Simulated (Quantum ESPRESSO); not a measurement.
# MgS (F-43m): modes at Γ and the response to a field, part 3 of 4

Aim: the zone-centre modes of MgS (F-43m).

Quantum ESPRESSO 7.5; DFT LDA, scalar-relativistic, plane waves, GBRV ultrasoft pseudopotentials.

So far. Step 6 (Modes with the sum rule): The rule moves no optical mode by more than 0.3 cm⁻¹. Step 7 (Modes along a direction of q (1 0 0)): The field moves one mode, from 344 to 431 cm⁻¹; the others stay.

**9. Linear response at Γ, volume × 0.94**

It starts from a fresh copy of the ground state of step 8.

The input, ph.in:

```
phonons
&inputph
   prefix = 'x'
   outdir = './tmp'
   fildyn = 's.dyn'
   tr2_ph = 1.0d-18
   epsil = .true.
/
0.000000000000 0.000000000000 0.000000000000
```

Command:

```sh
OMP_NUM_THREADS=1 mpirun -n 4 ph.x -nk 4 -in ph.in > ph.out
```

Log:

```text
[banners, grids, parts of the stress and lines that vanish by symmetry left out]
[banner, memory and clock lines left out]
Program PHONON v.7.5

     ./tmp/x.save/

     IMPORTANT: XC functional enforced from input :
     Exchange-correlation= PZ
                           (   1   1   0   0   0   0   0)
     Any further DFT definition will be discarded
     Please, verify this is what you really want

     G-vector sticks info

     Reading collected, re-writing distributed wavefunctions in ./tmp/

     Number and degeneracy of irreps per q-point
       N         xq(1)         xq(2)         xq(3)   N irreps
       1   0.000000000   0.000000000   0.000000000       2
        3   3

     Calculation of q =    0.0000000   0.0000000   0.0000000

     phonons

     bravais-lattice index     =            2
     lattice parameter (alat)  =      10.3532  a.u.
     unit-cell volume          =     277.4385 (a.u.)^3
     number of atoms/cell      =            2
     number of atomic types    =            2
     kinetic-energy cut-off    =      55.0000  Ry
     charge density cut-off    =     440.0000  Ry
     convergence threshold     =      1.0E-18
     beta                      =       0.7000
     number of iterations used =            4
     Exchange-correlation= PZ
                           (   1   1   0   0   0   0   0)

     celldm(1)=   10.35322  celldm(2)=    0.00000  celldm(3)=    0.00000
     celldm(4)=    0.00000  celldm(5)=    0.00000  celldm(6)=    0.00000

     crystal axes: (cart. coord. in units of alat)
               a(1) = ( -0.5000  0.0000  0.5000 )
               a(2) = (  0.0000  0.5000  0.5000 )
               a(3) = ( -0.5000  0.5000  0.0000 )

     reciprocal axes: (cart. coord. in units 2 pi/alat)
               b(1) = ( -1.0000 -1.0000  1.0000 )
               b(2) = (  1.0000  1.0000  1.0000 )
               b(3) = ( -1.0000  1.0000 -1.0000 )

     Atoms inside the unit cell:

     Cartesian axes

     site n.  atom      mass           positions (alat units)
        1  Mg     24.3050   tau(    1) = (    0.00000    0.00000    0.00000  )
        2  S      32.0600   tau(    2) = (   -0.75000    0.75000    0.75000  )

     Computing dynamical matrix for
                    q = (   0.0000000   0.0000000   0.0000000 )

     25 Sym.Ops. (with q -> -q+G )

     G cutoff = 1194.6593  (  43215 G-vectors)     FFT grid: ( 50, 50, 50)
     G cutoff =  597.3296  (  15353 G-vectors)  smooth grid: ( 36, 36, 36)
     number of k points=    29
                       cart. coord. in units 2pi/alat
        k(    1) = (   0.0000000   0.0000000   0.0000000), wk =   0.0039062
        k(    2) = (  -0.1250000   0.1250000  -0.1250000), wk =   0.0312500
        k(    3) = (  -0.2500000   0.2500000  -0.2500000), wk =   0.0312500
        [... further k-points left out ...]

     PseudoPot. # 1 for Mg read from file:
     ./pseudo/Mg.upf
     Pseudo is Ultrasoft, Zval = 10.0
     Using radial grid of  821 points,  7 beta functions with:
                l(1) =   0
                l(2) =   0
                l(3) =   0
                l(4) =   1
                l(5) =   1
                l(6) =   2
                l(7) =   2
     Q(r) pseudized with  8 coefficients,  rinner =    1.200   1.200   1.200
                                                       1.200   1.200

     PseudoPot. # 2 for S  read from file:
     ./pseudo/S.upf
     Pseudo is Ultrasoft + core correction, Zval =  6.0
     Using radial grid of  907 points,  6 beta functions with:
                l(1) =   0
                l(2) =   0
                l(3) =   1
                l(4) =   1
                l(5) =   2
                l(6) =   2
     Q(r) pseudized with  8 coefficients,  rinner =    1.300   1.300   1.300
                                                       1.300   1.300

     Mode symmetry, T_d (-43m)  point group:

     Electric field:
     Dielectric constant
     Born effective charges as d Force / d E

     Atomic displacements:
     There are    2 irreducible representations

     Representation     1      3 modes -  To be done

     Representation     2      3 modes -  To be done

     Alpha used in Ewald sum =   2.8000

     Electric Fields Calculation

      iter #   1   av.it.:   6.4
      thresh= 1.000E-02 alpha_mix =  0.700 |ddv_scf|^2 =  6.019E-08

      iter #   2   av.it.:  14.3
      thresh= 2.453E-05 alpha_mix =  0.700 |ddv_scf|^2 =  6.817E-09

      iter #   3   av.it.:  13.3
      thresh= 8.256E-06 alpha_mix =  0.700 |ddv_scf|^2 =  2.954E-11

      iter #   4   av.it.:  14.8
      thresh= 5.435E-07 alpha_mix =  0.700 |ddv_scf|^2 =  2.526E-13

      iter #   5   av.it.:  13.5
      thresh= 5.026E-08 alpha_mix =  0.700 |ddv_scf|^2 =  1.334E-15

      iter #   6   av.it.:  14.6
      thresh= 3.653E-09 alpha_mix =  0.700 |ddv_scf|^2 =  8.358E-18

      iter #   7   av.it.:  15.3
      thresh= 2.891E-10 alpha_mix =  0.700 |ddv_scf|^2 =  4.381E-20

     End of electric fields calculation

          Dielectric constant in cartesian axis

          (       4.234906436      -0.000000000       0.000000000 )
          (      -0.000000000       4.234906436       0.000000000 )
          (       0.000000000       0.000000000       4.234906436 )

          Effective charges (d Force / dE) in cartesian axis without acoustic sum rule applied (asr)

           atom    1  Mg    Mean Z*:        1.83880
      Ex  (        1.83880        0.00000       -0.00000 )
      Ey  (       -0.00000        1.83880       -0.00000 )
      Ez  (       -0.00000       -0.00000        1.83880 )
           atom    2  S     Mean Z*:       -1.83967
      Ex  (       -1.83967       -0.00000        0.00000 )
      Ey  (       -0.00000       -1.83967       -0.00000 )
      Ez  (        0.00000       -0.00000       -1.83967 )

          Effective charges Sum: Mean:       -0.00088
             -0.00088       -0.00000       -0.00000
             -0.00000       -0.00088       -0.00000
             -0.00000       -0.00000       -0.00088

          Effective charges (d Force / dE) in cartesian axis with asr applied:
           atom    1  Mg    Mean Z*:        1.83924
      E*x (        1.83924        0.00000       -0.00000 )
      E*y (       -0.00000        1.83924       -0.00000 )
      E*z (       -0.00000       -0.00000        1.83924 )
           atom    2  S     Mean Z*:       -1.83924
      E*x (       -1.83924       -0.00000        0.00000 )
      E*y (        0.00000       -1.83924        0.00000 )
      E*z (        0.00000        0.00000       -1.83924 )

     Representation #   1 modes #   1   2   3

     Self-consistent Calculation

      iter #   1   av.it.:   6.6
      thresh= 1.000E-02 alpha_mix =  0.700 |ddv_scf|^2 =  8.980E-08

      iter #   2   av.it.:  14.8
      thresh= 2.997E-05 alpha_mix =  0.700 |ddv_scf|^2 =  9.680E-09

      iter #   3   av.it.:  13.5
      thresh= 9.839E-06 alpha_mix =  0.700 |ddv_scf|^2 =  1.109E-10

      iter #   4   av.it.:  14.0
      thresh= 1.053E-06 alpha_mix =  0.700 |ddv_scf|^2 =  3.768E-13

      iter #   5   av.it.:  15.2
      thresh= 6.138E-08 alpha_mix =  0.700 |ddv_scf|^2 =  3.479E-15

      iter #   6   av.it.:  15.3
      thresh= 5.898E-09 alpha_mix =  0.700 |ddv_scf|^2 =  1.283E-17

      iter #   7   av.it.:  15.9
      thresh= 3.582E-10 alpha_mix =  0.700 |ddv_scf|^2 =  2.624E-19

     End of self-consistent calculation

     Convergence has been achieved

     Representation #   2 modes #   4   5   6

     Self-consistent Calculation

      iter #   1   av.it.:   8.4
      thresh= 1.000E-02 alpha_mix =  0.700 |ddv_scf|^2 =  1.107E-06

      iter #   2   av.it.:  14.6
      thresh= 1.052E-04 alpha_mix =  0.700 |ddv_scf|^2 =  9.993E-09

      iter #   3   av.it.:  16.3
      thresh= 9.997E-06 alpha_mix =  0.700 |ddv_scf|^2 =  8.582E-10

      iter #   4   av.it.:  15.2
      thresh= 2.929E-06 alpha_mix =  0.700 |ddv_scf|^2 =  2.005E-11

      iter #   5   av.it.:  16.1
      thresh= 4.477E-07 alpha_mix =  0.700 |ddv_scf|^2 =  1.387E-13

      iter #   6   av.it.:  16.1
      thresh= 3.725E-08 alpha_mix =  0.700 |ddv_scf|^2 =  1.458E-15

      iter #   7   av.it.:  14.4
      thresh= 3.819E-09 alpha_mix =  0.700 |ddv_scf|^2 =  5.100E-17

      iter #   8   av.it.:  15.5
      thresh= 7.141E-10 alpha_mix =  0.700 |ddv_scf|^2 =  1.754E-19

     End of self-consistent calculation

     Convergence has been achieved

     Number of q in the star =    1
     List of q in the star:
          1   0.000000000   0.000000000   0.000000000

          Dielectric constant in cartesian axis

          (       4.234906436      -0.000000000       0.000000000 )
          (      -0.000000000       4.234906436       0.000000000 )
          (       0.000000000       0.000000000       4.234906436 )

          Effective charges (d Force / dE) in cartesian axis without acoustic sum rule applied (asr)

           atom    1  Mg    Mean Z*:        1.83880
      Ex  (        1.83880        0.00000       -0.00000 )
      Ey  (       -0.00000        1.83880       -0.00000 )
      Ez  (       -0.00000       -0.00000        1.83880 )
           atom    2  S     Mean Z*:       -1.83967
      Ex  (       -1.83967       -0.00000        0.00000 )
      Ey  (       -0.00000       -1.83967       -0.00000 )
      Ez  (        0.00000       -0.00000       -1.83967 )

          Effective charges Sum: Mean:       -0.00088
             -0.00088       -0.00000       -0.00000
             -0.00000       -0.00088       -0.00000
             -0.00000       -0.00000       -0.00088

          Effective charges (d Force / dE) in cartesian axis with asr applied:
           atom    1  Mg    Mean Z*:        1.83924
      E*x (        1.83924        0.00000       -0.00000 )
      E*y (       -0.00000        1.83924       -0.00000 )
      E*z (       -0.00000       -0.00000        1.83924 )
           atom    2  S     Mean Z*:       -1.83924
      E*x (       -1.83924       -0.00000        0.00000 )
      E*y (        0.00000       -1.83924        0.00000 )
      E*z (        0.00000        0.00000       -1.83924 )

     Diagonalizing the dynamical matrix

     q = (    0.000000000   0.000000000   0.000000000 )

 **************************************************************************
     freq (    1) =      -0.228896 [THz] =      -7.635140 [cm-1]
     freq (    2) =      -0.228896 [THz] =      -7.635140 [cm-1]
     freq (    3) =      -0.228896 [THz] =      -7.635140 [cm-1]
     freq (    4) =      11.319431 [THz] =     377.575582 [cm-1]
     freq (    5) =      11.319431 [THz] =     377.575582 [cm-1]
     freq (    6) =      11.319431 [THz] =     377.575582 [cm-1]
 **************************************************************************

     Mode symmetry, T_d (-43m)  point group:

     freq (   1-   3) =         -7.6  [cm-1]   --> T_2  G_15 P_4   I+R
     freq (   4-   6) =        377.6  [cm-1]   --> T_2  G_15 P_4   I+R
```

Wall time 1.7 min (4 MPI ranks of Arm Neoverse V1, shared host).

Read from the output:

- miss of the charge sum rule: 8.70e-4 e
- largest acoustic frequency at the zone centre before the sum rule: -7.64 cm⁻¹
- highest optical zone-centre mode (no LO-TO term): 377.6 cm⁻¹
- lowest optical zone-centre mode: 377.6 cm⁻¹
- mean high-frequency dielectric constant: 4.235
- largest Born charge in size (third of the trace): 1.840 e

Born charge (rows field, columns displacement), before the sum rule (e), principal values of the symmetric part by kind of site:

```tsv
atom	atoms with these values	low	middle	high	mean
Mg1	1	1.84	1.84	1.84	1.84
S2	1	-1.84	-1.84	-1.84	-1.84
```

In full for S2:

```
-1.84  0.00  0.00
 0.00 -1.84  0.00
 0.00  0.00 -1.84
```

High-frequency dielectric tensor:

```
4.23 0.00 0.00
0.00 4.23 0.00
0.00 0.00 4.23
```

The highest optical mode without the LO-TO term lies at 377.6 cm⁻¹.

**10. Self-consistent run for the response, volume × 0.97**

The input, scf.in:

```
&control
   calculation = 'scf'
   prefix = 'x'
   outdir = './tmp'
   pseudo_dir = './pseudo'
   tprnfor = .true.
   tstress = .true.
/
&system
   ibrav = 2
   celldm(1) = 10.4622121
   nat = 2
   ntyp = 2
   ecutwfc = 55.0
   ecutrho = 440.0
   occupations = 'fixed'
   nbnd = 10
/
&electrons
   conv_thr = 1.0d-12
   mixing_beta = 0.7
   electron_maxstep = 100
/
ATOMIC_SPECIES
 Mg     24.3050  Mg.upf
 S      32.0600  S.upf
ATOMIC_POSITIONS crystal
 Mg     0.000000000   0.000000000   0.000000000
 S      0.750000000   0.750000000   0.750000000
K_POINTS automatic
 8 8 8 0 0 0
```

Command:

```sh
OMP_NUM_THREADS=1 mpirun -n 4 pw.x -nk 4 -in scf.in > scf.out
```

Log:

```text
[banners, grids, parts of the stress and lines that vanish by symmetry left out]
[banner, memory and clock lines left out]
Program PWSCF v.7.5

[...]
kinetic-energy cutoff     =      55.0000  Ry
     charge density cutoff     =     440.0000  Ry
     scf convergence threshold =      1.0E-12
[...]
Exchange-correlation=  SLA  PZ   NOGX NOGC
                           (   1   1   0   0   0   0   0)
[...]
24 Sym. Ops. (no inversion) found
[...]
number of k points=    29
[...]
End of self-consistent calculation
[...]
highest occupied, lowest unoccupied level (ev):     3.3671    6.8900
!    total energy              =    -149.36277205 Ry
[...]
convergence has been achieved in  13 iterations
[...]
atom    1 type  1   force =     0.00000000    0.00000000   -0.00000000
     atom    2 type  2   force =    -0.00000000    0.00000000   -0.00000000
     Total force =     0.000000     Total SCF correction =     0.000000
[...]
total   stress  (Ry/bohr**3)                   (kbar)     P=       20.23
[...]
XML data file, charge density, pseudopotentials, collected wavefunctions
```

Run time: 7.8 s. Hardware: 4 MPI ranks.

This step gave:

```yaml
volume_per_atom: 21.21 Å³
pressure: 2.023 GPa
gap_on_the_k_mesh: 3.523 eV
```

**11. Linear response at Γ, volume × 0.97**

It starts from a fresh copy of the ground state of step 10.

ph.in is that of step 9.

Command:

```sh
OMP_NUM_THREADS=1 mpirun -n 4 ph.x -nk 4 -in ph.in > ph.out
```

Log:

```text
[banners, grids, parts of the stress and lines that vanish by symmetry left out]
[banner, memory and clock lines left out]
Program PHONON v.7.5

[...]
Exchange-correlation= PZ
                           (   1   1   0   0   0   0   0)
[...]
kinetic-energy cut-off    =      55.0000  Ry
     charge density cut-off    =     440.0000  Ry
     convergence threshold     =      1.0E-18
[...]
Exchange-correlation= PZ
                           (   1   1   0   0   0   0   0)
[...]
q = (   0.0000000   0.0000000   0.0000000 )
     25 Sym.Ops. (with q -> -q+G )
     G cutoff = 1219.9442  (  44543 G-vectors)     FFT grid: ( 50, 50, 50)
     G cutoff =  609.9721  (  15665 G-vectors)  smooth grid: ( 36, 36, 36)
     number of k points=    29
[...]
Mode symmetry, T_d (-43m)  point group:
[...]
Dielectric constant
[...]
End of electric fields calculation
          Dielectric constant in cartesian axis
[...]
Ey  (        0.00000        1.85617        0.00000 )
      Ez  (        0.00000        0.00000        1.85617 )
           atom    2  S     Mean Z*:       -1.85697
      Ex  (       -1.85697        0.00000        0.00000 )
      Ey  (       -0.00000       -1.85697       -0.00000 )
      Ez  (       -0.00000       -0.00000       -1.85697 )
          Effective charges Sum: Mean:       -0.00080
[...]
Effective charges (d Force / dE) in cartesian axis with asr applied:
           atom    1  Mg    Mean Z*:        1.85657
[...]
atom    2  S     Mean Z*:       -1.85657
[...]
q = (    0.000000000   0.000000000   0.000000000 )
[...]
freq (    1) =      -0.347323 [THz] =     -11.585436 [cm-1]
     freq (    2) =      -0.347323 [THz] =     -11.585436 [cm-1]
     freq (    3) =      -0.347323 [THz] =     -11.585436 [cm-1]
     freq (    4) =      10.795560 [THz] =     360.101117 [cm-1]
     freq (    5) =      10.795560 [THz] =     360.101117 [cm-1]
     freq (    6) =      10.795560 [THz] =     360.101117 [cm-1]
[...]
Mode symmetry, T_d (-43m)  point group:
     freq (   1-   3) =        -11.6  [cm-1]   --> T_2  G_15 P_4   I+R
     freq (   4-   6) =        360.1  [cm-1]   --> T_2  G_15 P_4   I+R
```

The job ended after 1.8 min (4 MPI ranks; 7 min of CPU time).

Numbers from this step:

```
miss of the charge sum rule                                       : 8.00e-4 e
largest acoustic frequency at the zone centre before the sum rule : -11.59 cm⁻¹
highest optical zone-centre mode (no LO-TO term)                  : 360.1 cm⁻¹
lowest optical zone-centre mode                                   : 360.1 cm⁻¹
mean high-frequency dielectric constant                           : 4.221
largest Born charge in size (third of the trace)                  : 1.857 e
```

Born charge (rows field, columns displacement), before the sum rule (e), principal values of the symmetric part by kind of site:

```tsv
atom	atoms with these values	low	middle	high	mean
Mg1	1	1.86	1.86	1.86	1.86
S2	1	-1.86	-1.86	-1.86	-1.86
```

In full for Mg1:

```
1.86 0.00 0.00
0.00 1.86 0.00
0.00 0.00 1.86
```

The highest optical mode without the LO-TO term lies at 360.1 cm⁻¹, -17.5 from the run before.

**12. Ground state, volume × 1.03**

Changes to scf.in since step 10:

```diff
@@ -10,3 +10,3 @@
    ibrav = 2
-   celldm(1) = 10.4622121
+   celldm(1) = 10.67362688
    nat = 2
```

Command:

```sh
OMP_NUM_THREADS=1 mpirun -n 4 pw.x -nk 4 -in scf.in > scf.out
```

Log:

```text
[banners, grids, parts of the stress and lines that vanish by symmetry left out]
[banner, memory and clock lines left out]
Program PWSCF v.7.5

[...]
kinetic-energy cutoff     =      55.0000  Ry
     charge density cutoff     =     440.0000  Ry
     scf convergence threshold =      1.0E-12
[...]
Exchange-correlation=  SLA  PZ   NOGX NOGC
                           (   1   1   0   0   0   0   0)
[...]
24 Sym. Ops. (no inversion) found
[...]
number of k points=    29
[...]
End of self-consistent calculation
[...]
highest occupied, lowest unoccupied level (ev):     2.8561    6.0745
!    total energy              =    -149.36287618 Ry
[...]
convergence has been achieved in  13 iterations
[...]
atom    1 type  1   force =    -0.00000000    0.00000000   -0.00000000
     atom    2 type  2   force =     0.00000000   -0.00000000    0.00000000
     Total force =     0.000000     Total SCF correction =     0.000000
[...]
total   stress  (Ry/bohr**3)                   (kbar)     P=      -16.91
[...]
XML data file, charge density, pseudopotentials, collected wavefunctions
```

The job ended after 7.9 s (4 MPI ranks).

Read from the output:

| Quantity | Value |
| --- | --- |
| volume per atom | 22.52 Å³ |
| pressure | -1.691 GPa |
| gap on the k-mesh | 3.218 eV |

**13. Zone-centre response, volume × 1.03**

It starts from a fresh copy of the ground state of step 12.

ph.in is that of step 11.

Command:

```sh
OMP_NUM_THREADS=1 mpirun -n 4 ph.x -nk 4 -in ph.in > ph.out
```

Log:

```text
[banners, grids, parts of the stress and lines that vanish by symmetry left out]
[banner, memory and clock lines left out]
Program PHONON v.7.5

[...]
Exchange-correlation= PZ
                           (   1   1   0   0   0   0   0)
[...]
kinetic-energy cut-off    =      55.0000  Ry
     charge density cut-off    =     440.0000  Ry
     convergence threshold     =      1.0E-18
[...]
Exchange-correlation= PZ
                           (   1   1   0   0   0   0   0)
[...]
q = (   0.0000000   0.0000000   0.0000000 )
     25 Sym.Ops. (with q -> -q+G )
     G cutoff = 1269.7464  (  47447 G-vectors)     FFT grid: ( 54, 54, 54)
     G cutoff =  634.8732  (  16625 G-vectors)  smooth grid: ( 36, 36, 36)
     number of k points=    29
[...]
Mode symmetry, T_d (-43m)  point group:
[...]
Dielectric constant
[...]
End of electric fields calculation
          Dielectric constant in cartesian axis
[...]
Ey  (       -0.00000        1.88940        0.00000 )
      Ez  (       -0.00000       -0.00000        1.88940 )
           atom    2  S     Mean Z*:       -1.89017
      Ex  (       -1.89017       -0.00000       -0.00000 )
      Ey  (       -0.00000       -1.89017        0.00000 )
      Ez  (       -0.00000        0.00000       -1.89017 )
          Effective charges Sum: Mean:       -0.00077
[...]
Effective charges (d Force / dE) in cartesian axis with asr applied:
           atom    1  Mg    Mean Z*:        1.88979
[...]
atom    2  S     Mean Z*:       -1.88979
[...]
q = (    0.000000000   0.000000000   0.000000000 )
[...]
freq (    1) =      -0.315166 [THz] =     -10.512817 [cm-1]
     freq (    2) =      -0.315166 [THz] =     -10.512817 [cm-1]
     freq (    3) =      -0.315166 [THz] =     -10.512817 [cm-1]
     freq (    4) =       9.837771 [THz] =     328.152722 [cm-1]
     freq (    5) =       9.837771 [THz] =     328.152722 [cm-1]
     freq (    6) =       9.837771 [THz] =     328.152722 [cm-1]
[...]
Mode symmetry, T_d (-43m)  point group:
     freq (   1-   3) =        -10.5  [cm-1]   --> T_2  G_15 P_4   I+R
     freq (   4-   6) =        328.2  [cm-1]   --> T_2  G_15 P_4   I+R
```

It took 1.9 min on 4 MPI ranks.

This step gave:

```
miss of the charge sum rule                                       : 7.70e-4 e
largest acoustic frequency at the zone centre before the sum rule : -10.51 cm⁻¹
highest optical zone-centre mode (no LO-TO term)                  : 328.1 cm⁻¹
lowest optical zone-centre mode                                   : 328.1 cm⁻¹
mean high-frequency dielectric constant                           : 4.207
largest Born charge in size (third of the trace)                  : 1.890 e
```

Born charge (rows field, columns displacement), before the sum rule (e), principal values of the symmetric part by kind of site:

```tsv
atom	atoms with these values	low	middle	high	mean
Mg1	1	1.89	1.89	1.89	1.89
S2	1	-1.89	-1.89	-1.89	-1.89
```

In full for Mg1:

```
1.89 0.00 0.00
0.00 1.89 0.00
0.00 0.00 1.89
```

The highest optical mode without the LO-TO term lies at 328.1 cm⁻¹, -32.0 from the run before.

(Part 3 of 4 ends here.)

[Host names and launcher messages were left out of these logs when they were recorded.]

[Logs are printed without paths, hosts, clocks, repeated set-up lines and the standing remarks that a program may print on its own settings, such as how far it seeks lower states.]

[Hosts, paths, dates, database ids (printed as entryN), source tags and the programs' standing remarks are cut or masked in the printed files.]
